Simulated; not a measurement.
## Lattice dynamics of ZrPbO3 (model cell, started as cubic perovskite with Zr in the octahedra)

Wanted: phonon frequencies of ZrPbO3 (model cell, started as cubic perovskite with Zr in the octahedra) and what follows from them.

Main program and level: unnamed code; DFT PBEsol, scalar-relativistic, plane waves, PAW; PAW set soft_1.

Most raw output is cut from this account.

### Step 1. Set-up

The structure is cubic, space group Pm-3m (No. 221). Conventional cell: a = 4.140 Å, b = 4.140 Å, c = 4.140 Å, α = 90.00°, β = 90.00°, γ = 90.00°. Nearest to Pb lie 12 O at 2.93 Å. Nearest to Zr lie 6 O at 2.07 Å. Nearest to O lie 2 Zr at 2.07 Å. Farther neighbours and most contacts between anions are not listed.

Coordinates:

```cif
data_structure
_symmetry_space_group_name_H-M 'P 1'
_symmetry_Int_Tables_number 1
_cell_length_a 4.1400
_cell_length_b 4.1400
_cell_length_c 4.1400
_cell_angle_alpha 90.000
_cell_angle_beta 90.000
_cell_angle_gamma 90.000
_cell_volume 70.96
loop_
_atom_site_label
_atom_site_type_symbol
_atom_site_fract_x
_atom_site_fract_y
_atom_site_fract_z
_atom_site_occupancy
Pb1 Pb 0.00000 0.00000 0.00000 1
Zr2 Zr 0.50000 0.50000 0.50000 1
O3 O 0.50000 0.50000 0.00000 1
O4 O 0.50000 0.00000 0.50000 1
O5 O 0.00000 0.50000 0.50000 1
```

### Step 2. Relaxation

The cell and atoms are relaxed, since residual forces and stress would shift the frequencies.

File input.yaml:

```yaml
crystal:
  lattice:
    - [4.14, 0.0, 0.0]
    - [0.0, 4.14, 0.0]
    - [0.0, 0.0, 4.14]
  atoms:
    - { symbol: Pb, position: [0.0, 0.0, 0.0] }
    - { symbol: Zr, position: [0.5, 0.5, 0.5] }
    - { symbol: O, position: [0.5, 0.5, 0.0] }
    - { symbol: O, position: [0.5, 0.0, 0.5] }
    - { symbol: O, position: [0.0, 0.5, 0.5] }
kpoints:
  mp_grid: { grid: [8, 8, 8] }
hamiltonian:
  xc: pbesol
  pseudopotentials: { kind: paw, paw: { folder: soft_1 }, xc_functional: pbe }
scf:
  occupations: { method: gaussian, width: 0.02 }
output:
  forces: true
  stress: true
  eigenvalues: true
  write_density: true
  write_potential: true
  elf: true
  volumetric_format: npy
relax:
  adjacent_minimum: "off"
  f_tol: 0.005
  max_steps: 80
  cell: { stress_tol: 0.05 }
```

Started as:

```sh
$ dft run input.yaml --threads 8 --pin off --max-ram 16384MiB --backend cpu --events-out ev --progress --plain --runs-dir out
```

It took 2.9 s on 8 threads of Arm Neoverse V2, shared host; peak memory 0.47 GiB.

Little changed from the start: no atom moved by 0.005 Å and no cell edge by 0.1 %.

This step gave:

```yaml
pressure: 0.002830 GPa
gap_on_the_k_mesh: 2.340 eV
volume_per_atom: 14.20 Å³
direct_gap_on_mesh: 2.363 eV
```

Valence density in the ac plane at fractional y = 0.500, with atoms of Zr and O within 0.2 Å of it. It is the smooth field of the valence electrons, not physical close to the nuclei.

Values in e/Å³, 14 rows by 14 columns, each cell a mean:
```
0.0 0.0 0.1 0.2 0.6 1.7 4.8 6.0 3.5 1.3 0.3 0.1 0.1 0.0
0.1 0.1 0.1 0.1 0.4 0.9 2.3 2.8 1.7 0.8 0.2 0.1 0.1 0.1
0.1 0.1 0.1 0.1 0.2 0.4 0.8 0.9 0.6 0.4 0.2 0.1 0.1 0.1
0.4 0.3 0.2 0.2 0.2 0.4 0.8 0.9 0.6 0.3 0.2 0.2 0.2 0.3
1.6 1.2 0.5 0.3 0.5 1.2 2.4 2.7 2.0 1.0 0.3 0.4 0.8 1.3
4.5 3.0 1.1 0.6 1.0 2.4 3.9 4.1 3.5 2.0 0.6 0.6 1.7 3.5
7.6 5.2 1.7 0.8 1.4 3.2 4.2 3.9 4.1 2.7 0.9 0.9 2.8 6.0
6.1 4.1 1.4 0.7 1.2 2.9 4.2 4.2 3.9 2.4 0.8 0.8 2.3 4.8
2.2 1.5 0.7 0.4 0.6 1.5 2.9 3.2 2.4 1.2 0.4 0.4 0.9 1.7
0.7 0.5 0.3 0.2 0.3 0.6 1.2 1.4 1.0 0.5 0.2 0.2 0.4 0.6
0.2 0.2 0.1 0.1 0.2 0.4 0.7 0.8 0.6 0.3 0.2 0.1 0.1 0.2
0.1 0.1 0.1 0.1 0.3 0.7 1.4 1.7 1.1 0.5 0.2 0.1 0.1 0.1
0.0 0.0 0.1 0.2 0.5 1.5 4.1 5.2 3.0 1.2 0.3 0.1 0.1 0.0
0.0 0.0 0.1 0.2 0.7 2.2 6.1 7.6 4.5 1.6 0.4 0.1 0.1 0.0
```
Columns run along a (4.1 Å), rows up along c (4.1 Å). Atoms in or near the plane, at fractional coordinates: Zr at (0.50, 0.50), O at (0.50, 0.00), O at (0.00, 0.50).

Electrostatic potential energy in the ac plane at fractional y = 0.500, with atoms of Zr and O within 0.2 Å of it. With pseudopotentials it is smooth inside the atoms' cores, unlike the true potential.

Ten even steps from '0' (-48 eV) to '9' (15 eV), each cell a mean:
```
99999632479999
99999854699999
99999988899999
99998766789999
67997421258997
34885200027864
13684100016842
23784100026853
56986311247986
99998644578999
99999888899999
99999976899999
99999633479999
99999521369999
```
Columns run along a (4.1 Å; values clipped at the 3rd and 97th percentile), rows up along c (4.1 Å). Atoms in or near the plane, at fractional coordinates: Zr at (0.50, 0.50), O at (0.50, 0.00), O at (0.00, 0.50).

ELF in the ac plane at fractional y = 0.500, with atoms of Zr and O within 0.2 Å of it. It is the smooth field of the valence electrons, not physical close to the nuclei.

Ten even steps from '0' (0.02) to '9' (0.82), each cell a mean:
```
00038987996200
00026999984100
32102455531012
76310133210146
99722699851389
89834987982599
48946952793597
69935965893598
99723799961499
88511356420268
43101234321023
10015799873100
00038998996200
00148964897300
```
Columns run along a (4.1 Å), rows up along c (4.1 Å). Atoms in or near the plane, at fractional coordinates: Zr at (0.50, 0.50), O at (0.50, 0.00), O at (0.00, 0.50).

In this step the volume went from 14.19 to 14.20 Å³/atom.

### Step 3. Relaxing to small forces for the phonons, k-mesh 8×8×8

Phonons need a cell at rest on their own settings, so the relaxation is repeated with tight tolerances on forces and stress on the k mesh and occupations of the first response run.

input.yaml, the sections that differ from step 2:

```yaml
crystal:
  lattice:
    - [4.1411122054, 0.0, 0.0]
    - [0.0, 4.1411122054, 0.0]
    - [0.0, 0.0, 4.1411122054]
  atoms:
    - { symbol: Pb, position: [0.0, 0.0, 0.0] }
    - { symbol: Zr, position: [0.5, 0.5, 0.5] }
    - { symbol: O, position: [0.5, 0.5, 0.0] }
    - { symbol: O, position: [0.5, 0.0, 0.5] }
    - { symbol: O, position: [0.0, 0.5, 0.5] }
scf:
  occupations: { method: fixed }
output:
  forces: true
  stress: true
  eigenvalues: true
relax:
  adjacent_minimum: "off"
  f_tol: 0.001
  max_steps: 60
  cell: { stress_tol: 0.01 }
# kpoints, hamiltonian: as in step 2
```

Wall time 1.6 s (8 threads); peak memory 0.46 GiB; 9.6 s of CPU time.

Little changed from the start: no atom moved by 0.005 Å and no cell edge by 0.1 %.

The forces vanish by symmetry and the pressure is 0.003 GPa, within the tolerances set. The cell now holds 14.20 Å³/atom.

### Step 4. A first phonon run

The phonons are first tried on the mesh that the gap suggested.

input.yaml, as its differences from that of step 3:

```diff
@@ -19,9 +19,6 @@
 output:
-  forces: true
-  stress: true
   eigenvalues: true
-relax:
-  adjacent_minimum: "off"
-  f_tol: 0.001
-  max_steps: 60
-  cell: { stress_tol: 0.01 }
+phonons:
+  method: dfpt
+  dielectric: true
+  rigid_motions: translations
```

Elapsed: 34 s, on 8 threads; peak memory 1.5 GiB.

This step gave:

| Quantity | Value |
| --- | --- |
| sum-rule residual before enforcement | 9.18e-5 eV/Å² |
| miss of the charge sum rule | 0.003961 e |
| estimated error of the dielectric tensor | 0.02159 |
| estimated error of the Born charges | 0.02564 e |
| point group | m-3m |
| highest optical mode at the zone centre (no LO-TO term) | 548.9 cm⁻¹ |
| lowest optical zone-centre mode | -134.3 cm⁻¹ |
| mean high-frequency dielectric constant | 6.951 |
| largest Born charge (third of the trace) | 5.928 e |
| top of the zone-centre spectrum with the field | 683.9 cm⁻¹ |

The highest optical mode at Γ without the field comes at 548.9 cm⁻¹, but the log warns of the mesh: “the force constants stand on the 8×8×8 k-mesh, whose period is 13.84 times the interband length at k = (0.0000, 0.0000, -0.5000), direct gap 2.363 eV, under 14: take them and everything formed from them as unconverged”.

### Step 5. Tight relaxation, k-mesh 12×12×12

The k mesh is raised to 12×12×12 since a zone-centre run on the first mesh warned that it was too coarse for the force constants, and the cell is relaxed again on it.

input.yaml, the sections that differ from step 4:

```yaml
kpoints:
  mp_grid: { grid: [12, 12, 12] }
output:
  forces: true
  stress: true
  eigenvalues: true
relax:
  adjacent_minimum: "off"
  f_tol: 0.001
  max_steps: 60
  cell: { stress_tol: 0.01 }
# crystal, hamiltonian, scf: as in step 4
# phonons: removed
```

Run time: 2.9 s. Hardware: 8 threads; peak memory 0.52 GiB; 20 s of CPU time.

Little changed from the start: no atom moved by 0.005 Å and no cell edge by 0.1 %.

Numbers from this step:

- pressure: 0.002925 GPa

The forces vanish by symmetry and the pressure is 0.003 GPa, within the tolerances set. The cell now holds 14.20 Å³/atom.

### Step 6. Linear response at the zone centre

The zone centre comes first: it holds the modes that light can see, as far as symmetry allows. The response to a homogeneous field gives the Born charges and the dielectric tensor.

input.yaml, as its differences from that of step 5:

```diff
@@ -19,9 +19,6 @@
 output:
-  forces: true
-  stress: true
   eigenvalues: true
-relax:
-  adjacent_minimum: "off"
-  f_tol: 0.001
-  max_steps: 60
-  cell: { stress_tol: 0.01 }
+phonons:
+  method: dfpt
+  dielectric: true
+  rigid_motions: translations
```

Elapsed: 92 s, on 8 threads; peak memory 3.7 GiB; 11 min of CPU time.

Numbers from this step:

| Item | Value |
| --- | --- |
| sum-rule residual before enforcement | 1.17e-4 eV/Å² |
| miss of the charge sum rule | 0.002692 e |
| estimated error of the dielectric tensor | 0.02072 |
| estimated error of the Born charges | 0.02007 e |

Without the LO-TO term. Patterns of degenerate modes are one choice out of their space. Modes at Γ, with each element's share of the kinetic energy (negative means imaginary):

```csv
mode,frequency (cm⁻¹),symmetry,Pb %,Zr %,O %
1,-134.3,T1u,25,3,71
2,-134.3,T1u,25,3,71
3,-134.3,T1u,25,3,71
4,0.0,acoustic,60,26,14
5,0.0,acoustic,60,26,14
6,0.0,acoustic,60,26,14
7,70.4,T2u,0,0,100
8,70.4,T2u,0,0,100
9,70.4,T2u,0,0,100
10,153.9,T1u,15,66,19
11,153.9,T1u,15,66,19
12,153.9,T1u,15,66,19
13,548.9,T1u,0,4,96
14,548.9,T1u,0,4,96
15,548.9,T1u,0,4,96
```

Displacements in mode 3 (-134.3 cm⁻¹), the largest set to 1:
```
Pb1 -0.04 -0.25 -0.05
Zr2  0.02  0.13  0.02
O3   0.18  1.00  0.09
O4   0.18  0.46  0.19
O5   0.08  1.00  0.19
```

Displacements in mode 15 (548.9 cm⁻¹), the largest set to 1:
```
Pb1  0.00  0.00 -0.01
Zr2  0.00  0.02 -0.09
O3   0.00  0.06  1.00
O4   0.00 -0.27 -0.20
O5   0.00  0.06 -0.20
```

Optical modes at the zone centre, without and with the macroscopic field of the longitudinal modes; each column is sorted by frequency, so a row need not hold one and the same mode. Modes with and without the field, by row:

```csv
rank among optical modes,no field (cm⁻¹),"q along (1, 0, 0) (cm⁻¹)"
1,-134.3,-134.3
2,-134.3,-134.3
3,-134.3,70.4
4,70.4,70.4
5,70.4,70.4
6,70.4,81.5
7,153.9,153.9
8,153.9,153.9
9,153.9,322.6
10,548.9,548.9
11,548.9,548.9
12,548.9,683.9
```

Born charge (rows field, columns displacement) (e), principal values of the symmetric part by kind of site:

```
atom  atoms with these values    low  middle   high   mean
 Pb1                        1   3.91    3.91   3.91   3.91
 Zr2                        1   5.93    5.93   5.93   5.93
  O3                        3  -4.90   -2.47  -2.47  -3.28
```

In full for O3:

```
-2.47  0.00  0.00
 0.00 -2.47  0.00
 0.00  0.00 -4.90
```

High-frequency dielectric tensor:

```
6.95 0.00 0.00
0.00 6.95 0.00
0.00 0.00 6.95
```

Transverse modes; imaginary modes are left out. Infrared lines, with heights relative to the strongest:

```csv
position (cm⁻¹),label,relative intensity
70,T2u,0.0
154,T1u,48
549,T1u,100
```

Before it was imposed, the acoustic sum rule was missed by 1.2e-4 eV/Å² and the charge sum rule by 0.0027 e. Small misses are needed for a sound result but don't prove that mesh and cutoff are converged. Against the first mesh the highest mode moved by +0.0 cm⁻¹. The lowest optical mode is imaginary, 134.3i cm⁻¹, so the energy falls along it.

### Step 7. Response at finite wavevector

Stability and thermal properties need the whole zone. Linear response on a 2×2×2 q mesh gives force constants as far as a supercell of that size would, and the tensors from the zone-centre run are typed in so that the long-range dipole term is interpolated apart.

input.yaml, the sections that differ from step 6:

```yaml
phonons:
  method: dfpt
  qmesh: [2, 2, 2]
  temperatures: { t_max: 1000, t_step: 50 }
  qpath:
    path:
      - [[0.0, 0.0, 0.0], [0.0, 0.5, 0.0], [0.5, 0.5, 0.0], [0.0, 0.0, 0.0], [0.5, 0.5, 0.5], [0.0, 0.5, 0.0]]
      - [[0.5, 0.5, 0.5], [0.5, 0.5, 0.0]]
    npoints: 10
  non_analytic_term:
    high_frequency_dielectric_tensor: [[6.951, 0.0, 0.0], [0.0, 6.951, 0.0], [0.0, 0.0, 6.951]]
    born_effective_charges:
      - { species: Pb, tensor: [[3.9139, 0.0, 0.0], [0.0, 3.9139, 0.0], [0.0, 0.0, 3.9139]] }
      - { species: Zr, tensor: [[5.9277, 0.0, 0.0], [0.0, 5.9277, 0.0], [0.0, 0.0, 5.9277]] }
      - { species: O, tensor: [[-2.4705, 0.0, 0.0], [0.0, -2.4705, 0.0], [0.0, 0.0, -4.9006]] }
      - { species: O, tensor: [[-2.4705, 0.0, 0.0], [0.0, -4.9006, 0.0], [0.0, 0.0, -2.4705]] }
      - { species: O, tensor: [[-4.9006, 0.0, 0.0], [0.0, -2.4705, 0.0], [0.0, 0.0, -2.4705]] }
    source: "zone-centre run at this cell"
# crystal, kpoints, hamiltonian, scf, output: as in step 6
```

It took 2.7 min on 8 threads; peak memory 1.8 GiB.

This step gave:

- sum-rule residual before enforcement: 6.10e-5 eV/Å²
- lowest frequency on the path: -182.4 cm⁻¹
- highest frequency on the path or at a solved wavevector: 834.0 cm⁻¹
- lowest mode on the q mesh (acoustic modes at Γ apart): -182.4 cm⁻¹

Frequencies (cm⁻¹) solved at each irreducible wavevector; negative means imaginary. Frequencies by wavevector, by row:

```
q in reciprocal lattice units  star  mode 1  mode 2  mode 3  mode 4  mode 13  mode 14  mode 15
                        0 0 0     1  -134.3  -134.3  -134.3       0    548.9    548.9    548.9
                     0 0 -0.5     3   -54.8   -54.8    53.6    53.6    543.7    543.7    748.4
                  0 -0.5 -0.5     3  -176.8   -89.6   -89.6   -15.8    537.2    601.8    803.6
               -0.5 -0.5 -0.5     1  -182.4  -182.4  -182.4     -52    591.7    591.7      834
```

Interpolated from a 2×2×2 q mesh, rough between the solved points, with the LO-TO term (at Γ the limit along the path; where Γ stands inside the path, tables give the limit on arrival). Phonon branches along the path, in cm⁻¹:

```
    point  branch 1  branch 2  branch 3  branch 4  branch 12  branch 13  branch 14  branch 15
        Γ      -134      -134         0         0        323        549        549        684
  halfway       -97       -97        39        39        349        547        547        715
        X       -55       -55        54        54        379        544        544        748
  halfway      -124       -63       -59       -39        368        541        580        771
        M      -177       -90       -90       -16        352        537        602        804
  halfway      -118       -65       -48        10        352        544        572        736
        Γ      -134      -134         0         0        323        549        549        684
  halfway      -107      -107       -84        -5        346        571        571        756
        R      -182      -182      -182       -52        297        592        592        834
  halfway      -127      -119       -77       -45        353        570        582        788
        X       -55       -55        54        54        379        544        544        748
jump to R      -182      -182      -182       -52        297        592        592        834
  halfway      -180      -126      -126       -36        325        571        597        814
        M      -177       -90       -90       -16        352        537        602        804
```

The phonon density of states has structure finer than the step of the table below, so its rows give means over 50 cm⁻¹, whole bins alone (the curve runs from -185 to 835 cm⁻¹). Peaks (cm⁻¹: height): -85.0: 0.0340, -45.0: 0.0428, 115.0: 0.0246, 145.0: 0.0372, 215.0: 0.0343, 355.0: 0.0352, 545.0: 0.0514.

Tetrahedra on a 16×16×16 mesh, mean over bins of 10 cm-1. Interpolated from a 2×2×2 q mesh, rough between the solved points. The phonon density of states by wavenumber; means over each step:

```
wavenumber (cm⁻¹)  phonon density of states (1/cm⁻¹/cell)
             -150                                  0.0121
             -100                                  0.0263
              -50                                  0.0299
                0                                 0.00867
               50                                  0.0204
              100                                  0.0222
              150                                  0.0274
              200                                  0.0298
              250                                  0.0276
              300                                  0.0155
              350                                  0.0185
              400                                  6.6e-4
              450                                       0
              500                                       0
              550                                  0.0273
              600                                  0.0127
              650                                  1.3e-5
              700                                 0.00245
              750                                 0.00956
              800                                 0.00773
```

The partial phonon density of states has structure finer than the step of the table below, so its rows give means over 25 cm⁻¹, whole bins alone (the curve runs from -190 to 867 cm⁻¹). Peaks (cm⁻¹: height): O -110.0: 0.0201, 215.6: 0.0191, 355.2: 0.0206, 547.9: 0.0394, 760.6: 0.0111; Pb -43.6: 0.0341, 49.5: 0.0109; Zr 162.4: 0.0151, 242.2: 0.0143, 355.2: 0.00712.

Phonopy on the run's constants, 13x13x13 mesh, Gaussian sigma 7.5 cm-1. Interpolated from a 2×2×2 q mesh, rough between the solved points. Table of partial phonon density of states by wavenumber; means over each step; values in 1/cm⁻¹/cell:

| wavenumber (cm⁻¹) | O | Pb | Zr |
| --- | --- | --- | --- |
| -175 | 0.00737 | 3.7e-5 | 0 |
| -150 | 0.0119 | 3.8e-4 | 7.5e-6 |
| -125 | 0.0139 | 0.00338 | 5.1e-5 |
| -100 | 0.0149 | 0.0102 | 7.3e-5 |
| -75 | 0.0110 | 0.0186 | 1.1e-4 |
| -50 | 0.00550 | 0.0286 | 2.1e-4 |
| -25 | 0.00228 | 0.0160 | 2.1e-4 |
| 0 | 9.5e-4 | 0.00332 | 1.4e-4 |
| 25 | 0.00378 | 0.00804 | 6.6e-4 |
| 50 | 0.00994 | 0.0104 | 0.00193 |
| 75 | 0.0131 | 0.00737 | 0.00294 |
| 100 | 0.0120 | 0.00341 | 0.00504 |
| 125 | 0.0143 | 0.00230 | 0.00998 |
| 150 | 0.0140 | 0.00155 | 0.0125 |
| 175 | 0.0127 | 0.00114 | 0.0123 |
| 200 | 0.0170 | 0.00108 | 0.0119 |
| 225 | 0.0168 | 9.5e-4 | 0.0131 |
| 250 | 0.0133 | 8.7e-4 | 0.0136 |
| 275 | 0.0109 | 9.1e-4 | 0.0118 |
| 300 | 0.00760 | 7.5e-4 | 0.00896 |
| 325 | 0.00540 | 2.0e-4 | 0.00262 |
| 350 | 0.0171 | 3.1e-4 | 0.00568 |
| 375 | 0.00639 | 9.0e-5 | 0.00338 |
| 400 | 1.1e-4 | 3.6e-7 | 8.7e-5 |
| 425 | 0 | 0 | 0 |
| 450 | 0 | 0 | 0 |
| 475 | 0 | 0 | 0 |
| 500 | 1.8e-6 | 0 | 0 |
| 525 | 0.00460 | 0 | 2.1e-4 |
| 550 | 0.0334 | 0 | 0.00124 |
| 575 | 0.0277 | 0 | 4.3e-4 |
| 600 | 0.0121 | 0 | 4.2e-5 |
| 625 | 2.3e-4 | 0 | 0 |
| 650 | 3.2e-7 | 0 | 0 |
| 675 | 2.6e-4 | 1.3e-6 | 2.7e-5 |
| 700 | 0.00238 | 1.3e-5 | 1.8e-4 |
| 725 | 0.00526 | 2.0e-5 | 2.2e-4 |
| 750 | 0.00993 | 2.0e-5 | 1.8e-4 |
| 775 | 0.0105 | 1.1e-5 | 1.2e-4 |
| 800 | 0.00827 | 1.3e-6 | 4.8e-5 |
| 825 | 0.00242 | 0 | 6.5e-6 |
| 850 | 1.1e-4 | 0 | 0 |

Symmetry leaves 4 wavevectors to solve. The lowest mode among them, the acoustic zeros apart, lies at q = (-0.5, -0.5, -0.5) and is imaginary, 182.4i cm⁻¹, so the energy falls along it.

### Step 8. Outcome

| Item | Value |
| --- | --- |
| space group after relaxation (within 0.01 Å) | Pm-3m |
| volume per atom | 14.2 Å³ |
| gap on the k-mesh | 2.34 eV |
| highest optical mode at the zone centre (no LO-TO term) | 549 cm⁻¹ |
| top of the zone-centre spectrum with the field | 684 cm⁻¹ |
| lowest optical zone-centre mode | -134 cm⁻¹ |
| mean high-frequency dielectric constant | 6.95 |
| largest Born charge (third of the trace) | 5.93 e |
| lowest mode on the q mesh (acoustic modes at Γ apart) | -182 cm⁻¹ |
| highest frequency on the path or at a solved wavevector | 834 cm⁻¹ |
| imaginary modes on the 2×2×2 q mesh | yes |

Modes are clearly imaginary (beyond 10i cm⁻¹) at 4 of the 4 irreducible wavevectors, most at q = (-0.5, -0.5, -0.5) (182.4i cm⁻¹), so this structure is not a minimum of the energy. Without the field, the optical modes at Γ span -134 to 549 cm⁻¹ (negative means imaginary). The highest mode in this list at Γ, 548.9 cm⁻¹, is mostly motion of O (96 % of the kinetic energy). With the macroscopic field of the longitudinal modes the top of the zone-centre spectrum lies at 684 cm⁻¹, against 549 cm⁻¹ without it. Among the real modes, the strongest infrared line is at 549 cm⁻¹. The q mesh stands for a supercell only 8.3 Å across, so branches between the solved wavevectors are rough. Spin-orbit coupling is left out, which can matter for the heavy elements here. The PAW files were made for PBE and serve the other functionals too. The starting cell was built on a prototype and not taken from a measurement, so the phase need not exist. These are harmonic frequencies at zero temperature: anharmonic shifts, linewidths and thermal expansion are left out.

[Logs are printed without paths, hosts, clocks, repeated set-up lines and the standing remarks that a program may print on its own settings, such as how far it seeks lower states.]

[Hosts, paths, dates, database ids (printed as entryN), source tags and the programs' standing remarks are cut or masked in the printed files.]
